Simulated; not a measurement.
# 1T-NbSSe monolayer in a perpendicular field, part 2 of 2

Wanted: the out-of-plane response of the 1T-NbSSe monolayer. A positive field points along +c.

Plane-wave DFT, PBE-D3(BJ), built-in PAW.

So far. Step 2 (Relaxation): The lattice constant a goes from 3.405 to 3.391 Å.

## Step 3: Atoms held, field 0

A sawtooth potential applies the field, turning back in the middle of the vacuum. With the dipole correction the typed value is the field outside the slab. The induced dipole is small, so the SCF threshold is tight.

The cell differs from the one that the last finished run ended in (c 37.963 → 21.227 Å).

The input, input.yaml:

```yaml
crystal:
  lattice:
    - [3.3911967789, 0.0, 0.0]
    - [-1.6955983895, 2.9368625598, 0.0]
    - [0.0, 0.0, 21.2270142858]
  atoms:
    - { symbol: Se, position: [0.6666666667, 0.3333333333, 0.4239880314] }
    - { symbol: Nb, position: [0.0, 0.0, 0.5049557915] }
    - { symbol: S, position: [0.3333333333, 0.6666666667, 0.5760119686] }
kpoints:
  mp_grid: { grid: [18, 18, 1] }
  band_path:
    path: [[0, 0, 0], [0.5, 0, 0], [0.33333333, 0.33333333, 0], [0, 0, 0]]
    npoints: 16
hamiltonian:
  xc: pbe
  dispersion: d3bj
scf:
  occupations: { method: fermi_dirac, width: 0.02585 }
  convergence: { dr2_threshold: 1.0e-10 }
efield:
  axis: 3
  dipole_correction: true
  ramp_position: 0.97
  ramp_width: 0.06
  amplitude: 0
output:
  dos: { projected: true, e_range: [-6, 5] }
  write_potential: true
  write_density: true
  volumetric_format: npy
  elf: true
```

Run with:

```bash
$ dft run input.yaml --threads 2 --pin off --max-ram 3072MiB --backend cpu --events-out ev --progress --plain --runs-dir out
```

Numbers of over 12 decimals in the logs are rounded to 6 here.

What it wrote:

```text
[...]
Crystal: 3 atoms, lattice volume = 211.410 Å³
Basis set: ecut = 420 eV, 4163 PW (Γ)
Bands: 22, of which v1, the nominal top of the filled ones, is band 18 counted from 1 (17 counted from 0)
Symmetry: 6 space group operations
[...]
k-points: 37 of 324 (time reversal used)
[...]
SCF iter   1: F=—  HF=-10927.154022 eV  |F-HF|=—  |Δ(HF+E_count)|=         —  Δρ=1.95e-3  dr2=6.54e-2  ethr=1.77e-3  p=-0.045 e·Å  D=-3.82e-2 V/Å  ΔV_dip=0.81 eV  dr2_dipole=1.71e-2  V_vac-E_F(+/−)=5.56/4.74 eV  ⟨swp⟩=9.3  Hψ=4547  notcnv=0
efield: sawtooth ramp at fractional position 0.9700 (set: `efield.ramp_position`, or a place that a band, a saddle search or an elastic batch's reference lends), width 0.0600; the density the first Hamiltonian is built on has a dipole p = -0.045 e·Å; the dipole correction subtracts the counter field D = -3.82e-2 V/Å, which shifts the + side's vacuum level by +0.81 eV against the − side's; the planar-averaged density in the ramp window peaks in size at 2.3e-5 e/Å³
[...]
SCF iter   2: F=—  HF=-10927.151917 eV  |F-HF|=—  |Δ(HF+E_count)|=   2.10e-3  Δρ=1.70e-3  dr2=3.51e-2  ethr=1.87e-4  p=-0.017 e·Å  D=-1.45e-2 V/Å  ΔV_dip=0.31 eV  dr2_dipole=5.19e-3  V_vac-E_F(+/−)=5.31/5.01 eV  ⟨swp⟩=3.0  Hψ=1585  notcnv=0  defer=3
[...]
SCF iter   9: F=-10927.147553 eV  HF=-10927.147553 eV  |F-HF|=1.27e-11  |Δ(HF+E_count)|=   1.12e-9  Δρ=6.87e-8  dr2=6.06e-12  ethr=1.00e-12  p=-0.024 e·Å  D=-2.09e-2 V/Å  ΔV_dip=0.44 eV  dr2_dipole=2.52e-13  V_vac-E_F(+/−)=5.29/4.85 eV  ⟨swp⟩=4.0  Hψ=2240  notcnv=0
SCF 1 converged in 9 iterations: F = -10927.147553 eV  dr2 = 6.06e-12
[...]
NSCF: frozen V_eff on 49 k-points
efield: sawtooth ramp at fractional position 0.9700 (kept from the solve that this one continues, or follows in the run), width 0.0600; the density the first Hamiltonian is built on has a dipole p = -0.024 e·Å; the dipole correction subtracts the counter field D = -2.09e-2 V/Å, which shifts the + side's vacuum level by +0.44 eV against the − side's; the planar-averaged density in the ramp window peaks in size at 7.4e-6 e/Å³
WARN: The output density's exchange-correlation potential varies sharply where the density is thin. Do not read a vacuum level from v_tot or v_xc, or from such a field of the output density. On a cell that repeats whose density bears no net charge and no dipole along the vacuum's axis use v_es (v_loc + v_h of the components); under efield.dipole_correction with no amplitude use v_es + v_field, which holds any externa [...]
SCF converged after 9 iterations
Free energy (F): -10927.147553 eV
[...]
Internal energy: -10927.144304 eV  (E = F + TS)
E sigma→0 (E₀):  -10927.145929 eV
Entropy (-TS):   -0.003248 eV (-1.083 meV/atom)
Fermi energy:    -0.463466 eV
Dipole field:    D = -0.020885 V/Å  (p = -0.024400 e·Å, saw-weighted, corrected)
Work function:   Φ+ = 5.2903 eV   Φ− = 4.8470 eV
Levels:          The Fermi level and band energies are counted from a zero that moves with the ramp; work functions are not
[...]
--- Band table (eV; the first three rows and the last of 37) ---
  k-point 0: bands = [... 14 lower, -2.8773, -0.4539, -0.4539, -0.3852, -0.3852, -0.2514, 3.3156, 3.3156]
  k-point 1: bands = [... 14 lower, -2.7071, -1.0370, -0.8497, -0.3326, 0.0120, 0.0657, 3.1143, 3.2904]
  k-point 2: bands = [... 14 lower, -2.4584, -1.8106, -1.2375, -0.4083, 0.3631, 0.4022, 2.7389, 3.2385]
  k-point 36: bands = [... 14 lower, -3.7228, -3.6489, -3.5488, 0.8498, 0.8675, 0.9633, 3.3393, 3.4730]
```

It took 11 s on 2 threads of Arm Neoverse V2, shared host; peak memory 0.52 GiB; 22 s of CPU time.

This step gave:

```yaml
energy_at_zero_smearing: -10927.1459 eV
work_function_upper_face: 5.290 eV
work_function_lower_face: 4.847 eV
dipole_along_the_normal: -0.02440 e·Å
step_between_the_vacuum_levels: 0.4433 eV
```

Running mean over a fixed 2.5 Å (it still follows the layers) of the planar mean; the ramp of the sawtooth is left out. Electron's electrostatic potential energy less the Fermi level against z:

z (Å), electron's electrostatic potential energy less the Fermi level (eV) and a bar from the least value:
```
     2.95        4.8 #############################
     3.39        4.8 #############################
     3.83        4.8 #############################
     4.13        4.8 #############################
     4.57        4.8 #############################
     5.01        4.8 #############################
     5.45        4.8 #############################
     5.90        4.8 #############################
     6.19        4.8 #############################
     6.63        4.6 #############################
     7.08        3.9 ###########################
     7.52        2.5 #########################
     7.96        0.9 ######################
     8.40       -0.8 ##################
     8.70       -2.0 ################
     9.14       -4.4 ############
     9.58       -7.6 ######
    10.02       -9.5 ##
    10.47      -10.1 #
    10.76      -10.3 
    11.20      -10.6 
    11.65       -9.4 ##
    12.09       -6.0 #########
    12.53       -2.7 ###############
    12.82       -1.2 ##################
    13.27        1.0 ######################
    13.71        3.1 ##########################
    14.15        4.6 #############################
    14.59        5.1 ##############################
    15.04        5.3 ##############################
    15.33        5.3 ##############################
    15.77        5.3 ##############################
    16.22        5.3 ##############################
    16.66        5.3 ##############################
    17.10        5.3 ##############################
    17.39        5.3 ##############################
    17.84        5.3 ##############################
    18.28        5.3 ##############################
```

The density of states has structure finer than the step of the table below, so its rows give means over 0.25 eV, whole bins alone (the curve runs from -6 to 1.99 eV). Peaks (eV: height): -4.590: 7.11, -4.320: 4.70, -3.740: 8.70, -3.460: 15.3, -3.240: 7.04, -3.160: 6.87, -2.420: 7.43.

The density of states by energy, zero at the Fermi level; means over each step:

```
energy (eV)  density of states (states/eV a cell)
      -5.75                                 0.866
      -5.50                                  1.17
      -5.25                                  1.82
      -5.00                                  1.95
      -4.75                                  3.49
      -4.50                                  3.51
      -4.25                                  2.02
      -4.00                                  2.06
      -3.75                                  4.63
      -3.50                                  4.10
      -3.25                                  4.82
      -3.00                                  1.66
      -2.75                                  1.56
      -2.50                                  3.10
      -2.25                                  2.80
      -2.00                                  2.31
      -1.75                                  1.93
      -1.50                                  1.85
      -1.25                                 0.952
      -1.00                                 0.583
      -0.75                                 0.964
      -0.50                                  1.16
      -0.25                                  1.35
       0.00                                  2.40
       0.25                                  1.20
       0.50                                 0.901
       0.75                                  1.18
       1.00                                  2.72
       1.25                                  2.24
       1.50                                  2.15
       1.75                                  2.44
```

Projected DOS per atom over height of the atomic layer and energy from the Fermi level. Layers: Se Nb S from below.

Values in states/eV, 22 rows by 3 columns, each cell a mean:
```
0.23 1.93 0.14
0.36 1.56 0.23
0.54 1.43 0.36
0.34 0.79 0.26
0.20 0.63 0.16
0.28 1.46 0.38
0.22 0.75 0.26
0.20 0.55 0.21
0.22 0.26 0.13
0.82 0.39 0.44
0.99 0.35 0.66
1.22 0.47 0.93
1.40 0.43 0.96
0.56 0.44 0.54
1.14 1.86 2.09
0.99 1.09 1.33
0.65 0.73 0.78
0.89 0.66 0.92
1.37 1.20 1.46
0.51 0.69 0.73
0.38 0.47 0.41
0.22 0.27 0.20
```
Columns: height of the atomic layer (Å) from 9 to 12.2 (not evenly spaced); rows upwards: energy from the Fermi level (eV) from -5.96 to 1.96.

The electronic bands at the labelled points (eV, zero at the Fermi level):

```
  point  band 14  band 15  band 16  band 17  band 18  band 19  band 20  band 21
      Γ    -3.24    -2.41     0.01     0.01     0.08     0.08     0.21     3.78
halfway    -3.55    -3.10    -1.85    -1.34    -0.45     1.34     1.49     3.14
      M    -3.96    -3.37    -2.42    -1.27    -1.03     1.96     2.53     4.04
halfway    -3.76    -3.48    -2.92    -2.48     0.12     1.82     2.17     3.37
      K    -4.59    -3.26    -3.19    -3.09     1.31     1.33     1.43     3.80
halfway    -4.00    -2.99    -2.50    -1.67     0.18     0.81     1.96     3.00
      Γ    -3.24    -2.41     0.01     0.01     0.08     0.08     0.21     3.78
```

Electrostatic potential energy in the ca plane at fractional y = 0.000, with atoms of Nb within 0.2 Å of it. With pseudopotentials it is smooth inside the atoms' cores, unlike the true potential.

Ten even steps from '0' (-44 eV) to '9' (5 eV), each cell a mean:
```
99999999999999999999973000168999999999999999
99999999999999999999986201478999999999999999
99999999999999999998888766788999999999999999
99999999999999999987788888888899999999999999
99999999999999999987788888888889999999999999
99999999999999999988888877888899999999999999
99999999999999999999887433688999999999999999
99999999999999999999984000268999999999999999
99999999999999999999972000058999999999999999
```
Columns run along c (16.0 Å, from fractional 0.09 to 0.84 of the cell; values clipped at the 3rd and 97th percentile), rows up along a (3.4 Å). Atoms in or near the plane, at fractional coordinates: Nb at (0.50, 0.00).

ELF in the ca plane at fractional y = 0.000, with atoms of Nb within 0.2 Å of it. It is the smooth field of the valence electrons, not physical close to the nuclei.

Ten even steps from '0' (0.00) to '9' (0.78), each cell a mean:
```
00000000000000000012225968831110000000000000
00000000000000001235533788434431000000000000
00000000000000013578874232368875210000000000
00000000000000136899986323689997520000000000
00000000000000147899987434799998520000000000
00000000000000125788885222479986310000000000
00000000000000002356653465346653100000000000
00000000000000000123324999722210000000000000
00000000000000000001126836831100000000000000
```
Columns run along c (16.0 Å, from fractional 0.09 to 0.84 of the cell), rows up along a (3.4 Å). Atoms in or near the plane, at fractional coordinates: Nb at (0.50, 0.00).

Valence density in the ca plane at fractional y = 0.000, with atoms of Nb within 0.2 Å of it. It is the smooth field of the valence electrons, not physical close to the nuclei.

Ten steps, logarithmic in the rise over the least value, from '0' (0.0 e/Å³) to '9' (5.0 e/Å³), each cell a mean:
```
00000000000000000112347999853210000000000000
00000000000000000123345788643321000000000000
00000000000000001234444455444431000000000000
00000000000000001244544333445432100000000000
00000000000000001345544333445432100000000000
00000000000000001234444444444432100000000000
00000000000000001123444676544321000000000000
00000000000000000122346899743211000000000000
00000000000000000012247999853210000000000000
```
Columns run along c (16.0 Å, from fractional 0.09 to 0.84 of the cell), rows up along a (3.4 Å). Atoms in or near the plane, at fractional coordinates: Nb at (0.50, 0.00).

The work function of the upper face is 5.29 eV.

## Step 4: Atoms held, field 0.1 V/Å

input.yaml: that of step 3 with these lines changed.

```diff
@@ -25,5 +25,4 @@
   ramp_width: 0.06
-  amplitude: 0
+  amplitude: 0.1
 output:
-  dos: { projected: true, e_range: [-6, 5] }
   write_potential: true
@@ -31,2 +30 @@
   volumetric_format: npy
-  elf: true
```

What it wrote:

```text
[...]
Crystal: 3 atoms, lattice volume = 211.410 Å³
Basis set: ecut = 420 eV, 4163 PW (Γ)
Bands: 22, of which v1, the nominal top of the filled ones, is band 18 counted from 1 (17 counted from 0)
Symmetry: 6 space group operations
[...]
k-points: 37 of 324 (time reversal used)
[...]
--- Band table (eV; the first three rows and the last of 37) ---
  k-point 0: bands = [... 14 lower, -2.8881, -0.4594, -0.4594, -0.3927, -0.3927, -0.2532, 3.3096, 3.3096]
  k-point 1: bands = [... 14 lower, -2.7173, -1.0436, -0.8563, -0.3364, 0.0055, 0.0610, 3.1052, 3.2844]
  k-point 2: bands = [... 14 lower, -2.4676, -1.8185, -1.2445, -0.4120, 0.3580, 0.3958, 2.7311, 3.2326]
  k-point 36: bands = [... 14 lower, -3.7175, -3.6655, -3.5539, 0.8416, 0.8607, 0.9571, 3.3312, 3.4702]
[key lines of the parts left out:]
SCF converged after 11 iterations
Free energy (F): -10927.146569 eV
Fermi energy:    -0.468373 eV
Dipole field:    D = 0.004057 V/Å  (p = 0.004740 e·Å, saw-weighted, corrected)
```

Wall time 12 s (2 threads); peak memory 0.5 GiB.

The dipole is 0.00474 e·Å, 0.0291 e·Å from its value without field.

## Step 5: Atoms held, field -0.1 V/Å

input.yaml: that of step 4 with these lines changed.

```diff
@@ -25,3 +25,3 @@
   ramp_width: 0.06
-  amplitude: 0.1
+  amplitude: -0.1
 output:
```

What it wrote:

```text
[...]
Crystal: 3 atoms, lattice volume = 211.410 Å³
Basis set: ecut = 420 eV, 4163 PW (Γ)
Bands: 22, of which v1, the nominal top of the filled ones, is band 18 counted from 1 (17 counted from 0)
Symmetry: 6 space group operations
[...]
k-points: 37 of 324 (time reversal used)
[...]
--- Band table (eV; the first three rows and the last of 37) ---
  k-point 0: bands = [... 14 lower, -2.8673, -0.4493, -0.4493, -0.3785, -0.3785, -0.2505, 3.3209, 3.3209]
  k-point 1: bands = [... 14 lower, -2.6978, -1.0312, -0.8439, -0.3297, 0.0177, 0.0694, 3.1208, 3.2956]
  k-point 2: bands = [... 14 lower, -2.4502, -1.8035, -1.2314, -0.4054, 0.3672, 0.4078, 2.7446, 3.2437]
  k-point 36: bands = [... 14 lower, -3.7289, -3.6331, -3.5444, 0.8571, 0.8734, 0.9685, 3.3467, 3.4749]
[key lines of the parts left out:]
SCF converged after 11 iterations
Free energy (F): -10927.151449 eV
Fermi energy:    -0.459391 eV
Dipole field:    D = -0.045815 V/Å  (p = -0.053527 e·Å, saw-weighted, corrected)
```

The job ended after 12 s (2 threads; peak memory 0.5 GiB; 24 s of CPU time).

The dipole is -0.0535 e·Å, -0.0291 e·Å from its value without field.

## Step 6: Response, atoms held

This step: plane-wave DFT, PBE-D3(BJ), built-in PAW; response to a field along the normal, atoms held.

The dipoles give the slope, and the difference of two potentials shows where the field is screened.

Numbers from this step:

| Item | Value |
| --- | --- |
| equivalent conductor thickness p/(ε₀AE) | 5.293 Å |
| distance between the outer atoms | 3.227 Å |

Dipole of the cell against applied field:

```
applied field (V/Å)  dipole of the cell (e·Å)
            -0.1000                   -0.0535
             0.0000                   -0.0244
             0.1000                   0.00474
```

Local field over the applied field, running mean. From the potentials at -0.1 and 0.1 V/Å; running mean over 2.5 Å. Local field over applied field against z:

z (Å), local field over applied field and a bar:
```
     4.13      0.999 ##############################
     4.57      0.998 ##############################
     5.01      0.995 ##############################
     5.45      0.988 ##############################
     5.90      0.971 #############################
     6.34      0.931 ############################
     6.78      0.851 #########################
     7.22      0.724 #####################
     7.67      0.572 #################
     8.11      0.414 ############
     8.55      0.260 #######
     8.99      0.138 ###
     9.43      0.071 #
     9.88      0.046 
    10.32      0.035 
    10.91      0.041 
    11.35      0.061 #
    11.79      0.097 ##
    12.23      0.179 ####
    12.68      0.310 #########
    13.12      0.466 #############
    13.56      0.624 ##################
    14.00      0.773 #######################
    14.45      0.887 ##########################
    14.89      0.952 #############################
    15.33      0.981 #############################
    15.77      0.993 ##############################
    16.22      0.997 ##############################
    16.66      0.999 ##############################
    17.10      1.000 ##############################
```

Electrons, planar mean, per unit field. Induced electron density against z:

z (Å), induced electron density (e/Å³ per V/Å) and a bar from the least value:
```
     4.13    0.00000 ###############
     4.42    0.00000 ###############
     4.86    0.00001 ###############
     5.16    0.00003 ###############
     5.60    0.00007 ###############
     5.90    0.00014 ################
     6.19    0.00025 ################
     6.63    0.00060 #################
     6.93    0.00105 ###################
     7.22    0.00174 ######################
     7.67    0.00314 ############################
     7.96    0.00368 ##############################
     8.40    0.00225 ########################
     8.70    0.00106 ###################
     8.99    0.00071 ##################
     9.43    0.00074 ##################
     9.73    0.00002 ###############
    10.02   -0.00088 ###########
    10.47   -0.00045 #############
    10.76    0.00038 #################
    11.20    0.00055 #################
    11.50    0.00003 ###############
    11.79   -0.00066 ############
    12.23   -0.00057 #############
    12.53   -0.00135 ##########
    12.82   -0.00308 ###
    13.27   -0.00370 
    13.56   -0.00278 ####
    14.00   -0.00135 ##########
    14.30   -0.00076 ############
    14.59   -0.00041 #############
    15.04   -0.00016 ##############
    15.33   -0.00008 ###############
    15.63   -0.00004 ###############
    16.07   -0.00001 ###############
    16.36   -0.00001 ###############
    16.80    0.00000 ###############
    17.10    0.00000 ###############
```

By hand: between -0.1 and 0.1 V/Å the dipole changes by 0.05827 e·Å, a slope of 0.2913 e·Å²/V. A perfect conductor of thickness t has p = ε₀AEt, so t = 180.95 × 0.2913 / 9.959 = 5.29 Å (e/ε₀ = 180.95 V·Å, A in Å²).

The induced dipole is that of a conductor 5.29 Å thick.

## Step 7: Summary of results

```json
{
 "gap without field": "none",
 "work function, upper face": "5.29 eV",
 "step between the vacuum levels": "0.443 eV",
 "equivalent conductor thickness, atoms held": "5.29 Å"
}
```

The induced dipole equals that of a perfect conductor 5.29 Å thick, while the outer atoms lie 3.23 Å apart. The two faces differ: the vacuum level above lies 0.44 eV higher than the one below. There is no gap over 0.03 eV, with or without the field. The first relaxation ran with spin and lost its moment, and the later runs have none; other magnetic states were not tried. Spin-orbit coupling is left out.

[Logs are printed without paths, hosts, clocks, repeated set-up lines and the standing remarks that a program may print on its own settings, such as how far it seeks lower states.]

[Hosts, paths, dates, database ids (printed as entryN), source tags and the programs' standing remarks are cut or masked in the printed files.]

[Maps of the electrostatic potential energy from the program leave out the sawtooth potential of an applied field or a dipole correction, so their vacuum need not be flat; planar profiles and work functions include it.]

[The density of states shown here was stored with 400 of the rows of the run's finer table, so its peaks can read low, often by over a quarter, or be missed, and its means over a window can be off by a tenth or more.]
